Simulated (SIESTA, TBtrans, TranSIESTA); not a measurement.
# Pd(111) with the stacking steps - + -: electron transport, part 2 of 4

Aim: how much does the transmission of Pd(111) with the stacking steps - + - hang on the level of theory, and what does each level cost? The current runs along the third cell vector; the first and last atoms are layers of the leads.

SIESTA 5.4.2, TranSIESTA 5.4.2 and TBtrans 5.4.2; PBE, numerical atomic orbitals (DZP), PseudoDojo norm-conserving files converted to PSML; other levels are named step by step (the session's first sound run).

So far. Step 2 (Bulk run of the lead): SIESTA lists orbital radii in bohr. The longest on the lead's atoms, 7.50 bohr, is 3.97 Å, so two such orbitals overlap up to 7.94 Å; the nearest atoms of layers two apart are 9.24 Å apart. The projectors of the pseudopotentials let the Hamiltonian reach a little farther than the overlap. Step 3 (The junction at zero bias, case PBE, DZP): The open region is not held to a fixed charge; it ends 3.4e-4 electron over neutrality, which is small.

In doubt: a PseudoDojo file used here is known to give poor structures and forces, which bears on pressures, cells, forces and phonons.

### 4. Transmission at zero bias, case PBE, DZP

This step: PBE, numerical atomic orbitals (DZP), PseudoDojo norm-conserving files converted to PSML; open system by non-equilibrium Green functions (TBtrans 5.4.2).

T(E) comes from the Green function of the saved Hamiltonian with both leads attached, energy by energy.

TBT.fdf

```
TS.Voltage 0 eV
%block TBT.k
  18 0 0 0.0
  0 18 0 0.0
  0 0 1 0.0
%endblock TBT.k
%block TBT.Contour.line
  from -1.02 eV to 1.02 eV
  delta 0.04 eV
  method mid-rule
%endblock TBT.Contour.line
TBT.T.Bulk true
TBT.DOS.Gf true
TBT.T.Eig 0
TBT.Elecs.Eta 0.0001 eV
%include DEV.fdf
```

Run with:

```bash
$ OMP_NUM_THREADS=1 mpirun -n 4 tbtrans TBT.fdf > dzp.tbt0.out
```

Log:

```text
[set-up: chosen lines alone; mixer, timer, moment and ruler lines and repeats of a warning are left out throughout]
                           *  WELCOME TO TBtrans  *
reinit: Reading from file TBT.fdf
reinit: System Label: DEV
tbt: Number of transport k-points = 164
tbt: Electronic temperature (reference)             =  300.0000 K
tbt: No applied bias
tbt:           >> Electrodes <<
tbt: >> Left
tbt:   Chemical shift                               =    0.000000 eV
tbt:   Electronic temperature                       =  300.000000 K
tbt:   Electrode self-energy imaginary Eta          =  0.1000E-03 eV
tbt: >> Right
tbt:   Chemical shift                               =    0.000000 eV
tbt:   Electronic temperature                       =  300.000000 K
tbt:   Electrode self-energy imaginary Eta          =  0.1000E-03 eV
ts:              >> TBtrans contour <<
 Left principal cell is perfect!
 Right principal cell is perfect!
Region (10): [A]-device
  [ 4 -- 13 ]
  [ 1 -- 3 ]
  [ 4 -- 6 ]
  [ 14 -- 16 ]
  [ 11 -- 13 ]
Region (5): [TRI] device region
tbt: [memory] sum of electrode and sparse: 6.122 MB
tbt: Estimated file size of DEV.TBT.nc: 9.805 MB
[...]
Currents (ensure entire Fermi function window):
Left -> Right, V [V] / I [A]:  0.00000     V /  0.00000     A
Left -> Right, V [V] / P [W]:  0.00000     V /  0.00000     W
```

It took 53 s on 4 MPI ranks of Arm Neoverse V1, shared host; peak memory 0.18 GiB.

Numbers from this step:

- transmission at the Fermi level: 0.8878
- open channels of the lead: 1.390
- conductance: 0.8683 G₀
- conductance per area: 1.00e15 S/m²
- thermopower: 23.29 μV/K

One spin. The transmission by energy, zero at the Fermi level:

energy (eV), transmission and a bar from the least value:
```
   -1.000       1.39 ##########################
   -0.960       1.38 #########################
   -0.880       1.37 #########################
   -0.840       1.42 ##########################
   -0.800       1.46 ############################
   -0.720       1.56 ##############################
   -0.680       1.50 ############################
   -0.640       1.46 ###########################
   -0.560       1.47 ############################
   -0.520       1.42 ##########################
   -0.440       1.51 #############################
   -0.400       1.43 ###########################
   -0.360       1.46 ############################
   -0.280       1.46 ############################
   -0.240       1.44 ###########################
   -0.200       1.37 #########################
   -0.120       1.23 #####################
   -0.080       1.06 #################
   -0.040       0.97 ###############
    0.000       0.89 #############
    0.040       0.75 #########
    0.080       0.62 ######
    0.120       0.54 ###
    0.200       0.41 
    0.240       0.41 
    0.280       0.41 
    0.360       0.43 #
    0.400       0.46 #
    0.440       0.49 ##
    0.520       0.47 ##
    0.560       0.51 ###
    0.640       0.52 ###
    0.680       0.52 ###
    0.720       0.52 ###
    0.800       0.52 ###
    0.840       0.52 ###
    0.880       0.52 ###
    0.960       0.53 ###
    1.000       0.53 ###
```

At the mean Fermi level; k in fractions of b1, b2. Transmission by k, the first 40 of 164 rows:

```tsv
k1	k2	weight	t
-0.4444	4.30e-17	0.006173	1.331
-0.3889	1.05e-17	0.006173	1.237
-0.3333	1.33e-17	0.006173	1.742
-0.2778	-1.48e-18	0.006173	1.616
-0.2222	2.15e-17	0.006173	1.243
-0.1667	6.67e-18	0.006173	1.02
-0.1111	1.08e-17	0.006173	0.9937
-0.05556	5.38e-18	0.006173	0.9962
0	0	0.003086	0.9999
0.5	1.16e-19	0.003086	0.2354
-0.4444	0.05556	0.006173	1.023
-0.3889	0.05556	0.006173	0.884
-0.3333	0.05556	0.006173	0.558
-0.2778	0.05556	0.006173	0.8395
-0.2222	0.05556	0.006173	0.9902
-0.1667	0.05556	0.006173	0.9754
-0.1111	0.05556	0.006173	0.9828
-0.05556	0.05556	0.006173	0.9886
0	0.05556	0.006173	0.9962
0.05556	0.05556	0.006173	0.9962
0.1111	0.05556	0.006173	0.9886
0.1667	0.05556	0.006173	0.9828
0.2222	0.05556	0.006173	0.9754
0.2778	0.05556	0.006173	0.9899
0.3333	0.05556	0.006173	0.8393
0.3889	0.05556	0.006173	0.5581
0.4444	0.05556	0.006173	0.8831
0.5	0.05556	0.006173	1.025
-0.4444	0.1111	0.006173	0.937
-0.3889	0.1111	0.006173	0.9885
-0.3333	0.1111	0.006173	0.6774
-0.2778	0.1111	0.006173	0.4132
-0.2222	0.1111	0.006173	0.3455
-0.1667	0.1111	0.006173	0.926
-0.1111	0.1111	0.006173	0.9524
-0.05556	0.1111	0.006173	0.9828
0	0.1111	0.006173	0.9937
0.05556	0.1111	0.006173	0.9886
0.1111	0.1111	0.006173	0.9937
0.1667	0.1111	0.006173	0.9828
```

Mulliken DOS an atom, one spin over height of the atomic layer and energy from the Fermi level.

Ten even steps from '_' (0.07 states/eV) to '@' (1.61 states/eV), each cell a mean:
```
____________________
____________________
____________________
____________________
____________________
____________________
____________________
____________________
....________......::
====--::::--========
****##%%%%##********
@@@@@@@@@@@@@@@@%%%%
@@@@@@@@@@@@@@@@@@@@
################%%%%
******####**********
******####******++++
======++++====--====
++++++++++++++++++++
**++++====++++++++**
++++==----==++++++++
======----========++
++++========++++++++
```
Columns: height of the atomic layer (Å) from 7.96 to 28.4; rows upwards: energy from the Fermi level (eV) from -1 to 1.

One spin. Table of open channels of the lead by energy, zero at the Fermi level:

```tsv
energy (eV)	open channels of the lead
-1.000	1.87
-0.920	1.76
-0.880	1.72
-0.800	1.79
-0.720	1.91
-0.640	1.89
-0.600	1.87
-0.520	1.74
-0.440	1.89
-0.360	1.93
-0.320	1.91
-0.240	2.02
-0.160	2.03
-0.120	1.94
-0.040	1.58
0.000	1.39
0.040	1.15
0.120	0.910
0.160	0.872
0.240	0.614
0.320	0.484
0.360	0.484
0.440	0.521
0.520	0.521
0.600	0.521
0.640	0.521
0.720	0.521
0.800	0.577
0.880	0.577
0.920	0.577
1.000	0.577
```

One spin; device region. Table of density of states, device by energy, zero at the Fermi level; read off at these points:

```tsv
energy (eV)	density of states, device (states/eV)
-1.000	9.92
-0.920	7.76
-0.880	7.08
-0.800	7.61
-0.720	8.53
-0.640	10.3
-0.600	8.69
-0.520	7.04
-0.440	11.4
-0.360	11.3
-0.320	10.6
-0.240	11.5
-0.160	14.1
-0.120	16.7
-0.080	17.6
-0.040	13.6
0.000	12.9
0.040	12.9
0.120	7.52
0.160	6.50
0.240	2.45
0.320	1.17
0.360	1.64
0.440	1.92
0.520	2.53
0.600	1.06
0.640	0.928
0.720	0.812
0.800	0.845
0.880	0.879
0.920	0.882
1.000	0.818
```

The conductance is 0.868 G0. By hand: With G0 = 2e²/h = 77.48 µS, G = 0.868 × 77.48 µS = 67.3 µS, a resistance of 14.9 kΩ a cell. Mott's formula S = −(π²k²T/3e) d ln T/dE has the factor 7.33 µV/K × eV at 300 K; T(−0.05 eV) = 0.9951 and T(+0.05 eV) = 0.7203 give a slope of -3.23 per eV and S ≈ 23.7 µV/K, against 23.3 from the full integral. Per area that is a resistance of 1.0e-3 Ω µm², or 0.372 fΩ m² once the contact resistance of the lead's 1.383 channels (thermal mean) is taken off.

### 5. The junction at zero bias, case periodic cell

This step: PBE, numerical atomic orbitals (DZP), PseudoDojo norm-conserving files converted to PSML; periodic run of the junction (SIESTA 5.4.2).

Changed here: periodic cell. A periodic run needs no contour and no self-energies in its cycle; at zero bias it agrees with the open one where the leads screen well.

DEV.fdf

```
SystemLabel DEV
NumberOfAtoms 16
NumberOfSpecies 1
%block ChemicalSpeciesLabel
  1 46 Pd
%endblock ChemicalSpeciesLabel
LatticeConstant 1.0 Ang
%block LatticeVectors
  2.786001 0.000000 0.000000
  1.393000 2.412747 0.000000
  0.000000 0.000000 36.396161
%endblock LatticeVectors
AtomicCoordinatesFormat Ang
%block AtomicCoordinatesAndAtomicSpecies
  0.000000 0.000000 1.137380 1
  1.393000 0.804249 3.412140 1
  2.786001 1.608498 5.686900 1
  0.000000 0.000000 7.961660 1
  1.393000 0.804249 10.236420 1
  2.786001 1.608498 12.511180 1
  1.393000 0.804249 14.785940 1
  2.786001 1.608498 17.060700 1
  1.393000 0.804249 19.335461 1
  2.786001 1.608498 21.610221 1
  0.000000 0.000000 23.884981 1
  1.393000 0.804249 26.159741 1
  2.786001 1.608498 28.434501 1
  0.000000 0.000000 30.709261 1
  1.393000 0.804249 32.984021 1
  2.786001 1.608498 35.258781 1
%endblock AtomicCoordinatesAndAtomicSpecies
XC.Functional GGA
XC.Authors PBE
PAO.BasisSize DZP
PAO.EnergyShift 0.01 Ry
PAO.SplitNorm 0.15
Mesh.Cutoff 300 Ry
ElectronicTemperature 300 K
Spin non-polarized
MaxSCFIterations 200
SCF.MustConverge true
SCF.DM.Tolerance 0.0001
SCF.H.Tolerance 0.001 eV
SCF.Mixer.Method Pulay
SCF.Mixer.Weight 0.05
SCF.Mixer.History 10
WriteMullikenPop 1
%block kgrid.MonkhorstPack
  10 0 0 0.0
  0 10 0 0.0
  0 0 2 0.0
%endblock kgrid.MonkhorstPack
%block TS.Elecs
  Left
  Right
%endblock TS.Elecs
%block TS.Elec.Left
  HS ELEC.TSHS
  DM-init bulk
  chemical-potential Left
  semi-inf-direction -A3
  electrode-position 1
  bulk true
  Eta 0.0001 eV
  Out-of-core true
  tbt.Out-of-core false
%endblock TS.Elec.Left
%block TS.Elec.Right
  HS ELEC.TSHS
  DM-init bulk
  chemical-potential Right
  semi-inf-direction +A3
  electrode-position end -1
  bulk true
  Eta 0.0001 eV
  Out-of-core true
  tbt.Out-of-core false
%endblock TS.Elec.Right
%block TS.ChemPots
  Left
  Right
%endblock TS.ChemPots
%block TS.ChemPot.Left
  mu V/2
  contour.eq
    begin
      C-Left
      T-Left
    end
%endblock TS.ChemPot.Left
%block TS.Contour.C-Left
  part circle
  from -110.0 eV + V/2 to -10 kT + V/2
  points 40
  method g-legendre
%endblock TS.Contour.C-Left
%block TS.Contour.T-Left
  part tail
  from prev to inf
  points 10
  method g-fermi
%endblock TS.Contour.T-Left
%block TS.ChemPot.Right
  mu -V/2
  contour.eq
    begin
      C-Right
      T-Right
    end
%endblock TS.ChemPot.Right
%block TS.Contour.C-Right
  part circle
  from -110.0 eV - V/2 to -10 kT - V/2
  points 40
  method g-legendre
%endblock TS.Contour.C-Right
%block TS.Contour.T-Right
  part tail
  from prev to inf
  points 10
  method g-fermi
%endblock TS.Contour.T-Right
TS.Elecs.Neglect.Principal true
TS.Contours.Eq.Pole 2.5 eV
%block TS.Contours.nEq
  neq
%endblock TS.Contours.nEq
%block TS.Contour.nEq.neq
  part line
  from -|V|/2 - 5 kT to |V|/2 + 5 kT
  delta 0.02 eV
  method mid-rule
%endblock TS.Contour.nEq.neq
Diag.ParallelOverK true
SaveElectrostaticPotential true
DM.UseSaveDM true
SolutionMethod diagon
TS.HS.Save true
```

Run with:

```bash
$ OMP_NUM_THREADS=1 mpirun -n 4 siesta DEV.fdf > periodic.scf0.out
```

Log:

```text
[...]
initatomlists: Number of atoms, orbitals, and projectors:     16   304   288
siesta: k-grid: Number of k-points = 116
Attempting to read DM from file... Failed...
InitMesh: MESH = 30 x 30 x 384 = 345600
[...]
iscf     Eharris(eV)        E_KS(eV)     FreeEng(eV)     dDmax    Ef(eV) dHmax(eV)
[...]
scf:   25   -58973.655949   -58973.655939   -58973.743444  0.000019 -5.532320  0.002390
   scf:   26   -58973.655926   -58973.655933   -58973.743444  0.000016 -5.532383  0.001854
   scf:   27   -58973.655938   -58973.655935   -58973.743444  0.000009 -5.532352  0.001291
   scf:   28   -58973.655936   -58973.655936   -58973.743444  0.000009 -5.532364  0.000700
[...]
SCF Convergence by DM+H criterion
max |DM_out - DM_in|         :     0.0000089096
max |H_out - H_in|      (eV) :     0.0006998019
SCF cycle converged after 28 iterations
siesta:         Total =  -58973.655936
siesta:         Fermi =      -5.532364
Job completed
```

Wall time 2.2 min (4 MPI ranks); peak memory 0.99 GiB.

Counted from each run's Fermi level, the end layer's on-site energies lie 0.0027 eV from those of the bulk electrode, a small step on average.

### 6. Transmission at zero bias, case periodic cell

This step: PBE, numerical atomic orbitals (DZP), PseudoDojo norm-conserving files converted to PSML; Hamiltonian of the periodic cell between leads' self-energies (TBtrans 5.4.2).

TBT.fdf: that of step 4 with these lines changed.

```diff
@@ -1,2 +1,3 @@
 TS.Voltage 0 eV
+TBT.HS DEV.TSHS
 %block TBT.k
```

Run with:

```bash
$ OMP_NUM_THREADS=1 mpirun -n 4 tbtrans TBT.fdf > periodic.tbt0.out
```

Log:

```text
[set-up: chosen lines alone; mixer, timer, moment and ruler lines and repeats of a warning are left out throughout]
                           *  WELCOME TO TBtrans  *
reinit: Reading from file TBT.fdf
reinit: System Label: DEV
tbt: Number of transport k-points = 164
tbt: Electronic temperature (reference)             =  300.0000 K
tbt: No applied bias
tbt:           >> Electrodes <<
tbt: >> Left
tbt:   Chemical shift                               =    0.000000 eV
tbt:   Electronic temperature                       =  300.000000 K
[...]
tbt:   Electronic temperature                       =  300.000000 K
tbt:   Electrode self-energy imaginary Eta          =  0.1000E-03 eV
ts:              >> TBtrans contour <<
 Left principal cell is perfect!
 Right principal cell is perfect!
Region (10): [A]-device
  [ 4 -- 13 ]
  [ 1 -- 3 ]
  [ 4 -- 6 ]
  [ 14 -- 16 ]
  [ 11 -- 13 ]
Region (5): [TRI] device region
tbt: [memory] sum of electrode and sparse: 6.122 MB
tbt: Estimated file size of DEV.TBT.nc: 9.805 MB
[...]
Currents (ensure entire Fermi function window):
Left -> Right, V [V] / I [A]:  0.00000     V /  0.00000     A
Left -> Right, V [V] / P [W]:  0.00000     V /  0.00000     W
```

Run time: 54 s. Hardware: 4 MPI ranks; peak memory 0.19 GiB.

One spin. The transmission by energy, zero at the Fermi level:

```tsv
energy (eV)	transmission
-1.000	1.39
-0.960	1.38
-0.880	1.37
-0.840	1.42
-0.800	1.46
-0.720	1.56
-0.680	1.50
-0.640	1.46
-0.560	1.47
-0.520	1.42
-0.440	1.51
-0.400	1.42
-0.360	1.46
-0.280	1.46
-0.240	1.44
-0.200	1.37
-0.120	1.23
-0.080	1.07
-0.040	0.972
0.000	0.887
0.040	0.751
0.080	0.625
0.120	0.536
0.200	0.410
0.240	0.406
0.280	0.406
0.360	0.428
0.400	0.460
0.440	0.494
0.520	0.469
0.560	0.509
0.640	0.516
0.680	0.516
0.720	0.516
0.800	0.518
0.840	0.520
0.880	0.523
0.960	0.528
1.000	0.530
```

The conductance is 0.868 G0, within 0.5 % of that of the case PBE, DZP. Per area that is a resistance of 1.0e-3 Ω µm², or 0.372 fΩ m² once the contact resistance of the lead's 1.383 channels (thermal mean) is taken off.

### 7. Self-consistent junction, 0 V, case basis TZP, energy shift 0.002 Ry

This step: PBE, numerical atomic orbitals (TZP), PseudoDojo norm-conserving files converted to PSML; open system by non-equilibrium Green functions (TranSIESTA 5.4.2).

Changed here: basis TZP, energy shift 0.002 Ry. A smaller basis is cheaper as a rule and a larger one more complete; the conductance shows what that is worth. The electrode was run again at this level first.

DEV.fdf: that of step 5 with these lines changed.

```diff
@@ -33,4 +33,4 @@
 XC.Authors PBE
-PAO.BasisSize DZP
-PAO.EnergyShift 0.01 Ry
+PAO.BasisSize TZP
+PAO.EnergyShift 0.002 Ry
 PAO.SplitNorm 0.15
@@ -41,4 +41,6 @@
 SCF.MustConverge true
-SCF.DM.Tolerance 0.0001
-SCF.H.Tolerance 0.001 eV
+SCF.DM.Tolerance 0.002
+SCF.H.Tolerance 0.03 eV
+TS.SCF.DM.Tolerance 0.0001
+TS.SCF.H.Tolerance 2.205e-04 Ry
 SCF.Mixer.Method Pulay
@@ -136,3 +138,5 @@
 DM.UseSaveDM true
-SolutionMethod diagon
-TS.HS.Save true
+SolutionMethod transiesta
+TS.Voltage 0 eV
+TS.SCF.dQ.Converge false
+TS.Contours.nEq.Eta 0.005 eV
```

Run with:

```bash
$ OMP_NUM_THREADS=1 mpirun -n 4 siesta DEV.fdf > long.scf0.out
```

Log:

```text
[...]
initatomlists: Number of atoms, orbitals, and projectors:     16   400   288
siesta: k-grid: Number of k-points = 116
ts: Voltage                                         =    0.0000 Volts
Attempting to read DM, EDM from TSDE file... Failed...
Attempting to read DM from file... Failed...
InitMesh: MESH = 30 x 30 x 384 = 345600
[...]
iscf     Eharris(eV)        E_KS(eV)     FreeEng(eV)     dDmax    Ef(eV) dHmax(eV)
[...]
ts-scf:   75   -66602.242624   -66602.241890   -66602.241890  0.000213 -7.713030  0.002125
[...]
ts-scf:   77   -66602.242309   -66602.241411   -66602.241411  0.000048 -7.713030  0.003709
ts-q:   180.048    54.054    -0.048    54.054    -0.053  0.528E-03
ts-scf:   78   -66602.243858   -66602.242636   -66602.242636  0.000082 -7.713030  0.002655
[...]
SCF Convergence by DM+H criterion
max |DM_out - DM_in|         :     0.0000819544
max |H_out - H_in|      (eV) :     0.0026553925
     Q(TS) - Q(dev)          :     0.0005275210
SCF cycle converged after 78 iterations
Total charge                  [Q]  :    288.00053
Excess charge                [dQ]  :  5.27521E-04
siesta:         Total =  -58982.965877
siesta:         Fermi =      -7.713030
Job completed
```

Wall time 29 min (4 MPI ranks); peak memory 1.6 GiB.

The open region is not held to a fixed charge; it ends 5.3e-4 electron over neutrality, which is small.

### 8. T(E) at 0 V, case basis TZP, energy shift 0.002 Ry

This step: PBE, numerical atomic orbitals (TZP), PseudoDojo norm-conserving files converted to PSML; open system by non-equilibrium Green functions (TBtrans 5.4.2).

TBT.fdf: that of step 6 with these lines changed.

```diff
@@ -1,3 +1,2 @@
 TS.Voltage 0 eV
-TBT.HS DEV.TSHS
 %block TBT.k
```

Run with:

```bash
$ OMP_NUM_THREADS=1 mpirun -n 4 tbtrans TBT.fdf > long.tbt0.out
```

Log:

```text
[set-up: chosen lines alone; mixer, timer, moment and ruler lines and repeats of a warning are left out throughout]
                           *  WELCOME TO TBtrans  *
reinit: Reading from file TBT.fdf
reinit: System Label: DEV
tbt: Number of transport k-points = 164
tbt: Electronic temperature (reference)             =  300.0000 K
tbt: No applied bias
tbt:           >> Electrodes <<
tbt: >> Left
tbt:   Chemical shift                               =    0.000000 eV
tbt:   Electronic temperature                       =  300.000000 K
[...]
Overlap          :  S(59,12234)|@R=2 = -0.135E-05
 Right principal cell is extending out with 240 elements:
    Atom 1 connects with atom 3
    Orbital 9 connects with orbital 59
    Hamiltonian value: |H(9,18884)|@R=-2 =  0.908E-03 eV
    Overlap          :  S(9,18884)|@R=-2 = -0.135E-05
Region (10): [A]-device
  [ 4 -- 13 ]
  [ 1 -- 3 ]
  [ 4 -- 7 ]
  [ 14 -- 16 ]
  [ 10 -- 13 ]
Region (4): [TRI] device region
tbt: [memory] sum of electrode and sparse: 18.482 MB
tbt: Estimated file size of DEV.TBT.nc: 12.870 MB
[...]
Currents (ensure entire Fermi function window):
Left -> Right, V [V] / I [A]:  0.00000     V /  0.00000     A
Left -> Right, V [V] / P [W]:  0.00000     V /  0.00000     W
```

Wall time 2 min (4 MPI ranks); peak memory 0.24 GiB.

One spin. Transmission against energy, zero at the Fermi level:

```tsv
energy (eV)	transmission
-1.000	1.39
-0.920	1.37
-0.880	1.36
-0.800	1.43
-0.720	1.55
-0.640	1.46
-0.600	1.51
-0.520	1.42
-0.440	1.49
-0.360	1.38
-0.320	1.41
-0.240	1.43
-0.160	1.30
-0.120	1.19
-0.040	0.963
0.000	0.881
0.040	0.751
0.120	0.532
0.160	0.453
0.240	0.406
0.320	0.405
0.360	0.432
0.440	0.489
0.520	0.481
0.600	0.515
0.640	0.516
0.720	0.516
0.800	0.518
0.880	0.522
0.920	0.526
1.000	0.530
```

The conductance is 0.862 G0, 0.76 % under that of the case PBE, DZP. Per area that is a resistance of 0.00101 Ω µm², or 0.378 fΩ m² once the contact resistance of the lead's 1.380 channels (thermal mean) is taken off.

### 9. Self-consistent junction, 0 V, case basis TZP

This step: PBE, numerical atomic orbitals (TZP), PseudoDojo norm-conserving files converted to PSML; open system by non-equilibrium Green functions (TranSIESTA 5.4.2).

Changed here: basis TZP. A smaller basis is cheaper as a rule and a larger one more complete; the conductance shows what that is worth. The electrode was run again at this level first.

DEV.fdf: that of step 7 with these lines changed.

```diff
@@ -34,3 +34,3 @@
 PAO.BasisSize TZP
-PAO.EnergyShift 0.002 Ry
+PAO.EnergyShift 0.01 Ry
 PAO.SplitNorm 0.15
```

Run with:

```bash
$ OMP_NUM_THREADS=1 mpirun -n 4 siesta DEV.fdf > tzp.scf0.out
```

Log:

```text
[...]
initatomlists: Number of atoms, orbitals, and projectors:     16   400   288
siesta: k-grid: Number of k-points = 116
ts: Voltage                                         =    0.0000 Volts
Attempting to read DM, EDM from TSDE file... Failed...
Attempting to read DM from file... Failed...
InitMesh: MESH = 30 x 30 x 384 = 345600
[...]
iscf     Eharris(eV)        E_KS(eV)     FreeEng(eV)     dDmax    Ef(eV) dHmax(eV)
[...]
ts-scf:   21   -66584.302978   -66584.291316   -66584.291316  0.000090 -5.830633  0.011229
[...]
ts-scf:   23   -66584.297485   -66584.290293   -66584.290293  0.000060 -5.830633  0.005687
ts-q:   179.571    53.573     0.429    53.573     0.428  0.353E-03
ts-scf:   24   -66584.292337   -66584.291330   -66584.291330  0.000041 -5.830633  0.002109
[...]
SCF Convergence by DM+H criterion
max |DM_out - DM_in|         :     0.0000409661
max |H_out - H_in|      (eV) :     0.0021087553
     Q(TS) - Q(dev)          :     0.0003531432
SCF cycle converged after 24 iterations
Total charge                  [Q]  :    288.00035
Excess charge                [dQ]  :  3.53143E-04
siesta:         Total =  -58974.461517
siesta:         Fermi =      -5.830633
Job completed
```

The job ended after 8.5 min (4 MPI ranks; peak memory 1.2 GiB).

The open region is not held to a fixed charge; it ends 3.5e-4 electron over neutrality, which is small.

(Continued in part 3 of 4.)

[Logs are printed without paths, hosts, clocks, repeated set-up lines and the standing remarks that a program may print on its own settings, such as how far it seeks lower states.]

[Hosts, paths, dates, database ids (printed as entryN), source tags and the programs' standing remarks are cut or masked in the printed files.]

[The hand estimate by Mott's formula is printed only where it lies within 25 % of the full integral.]
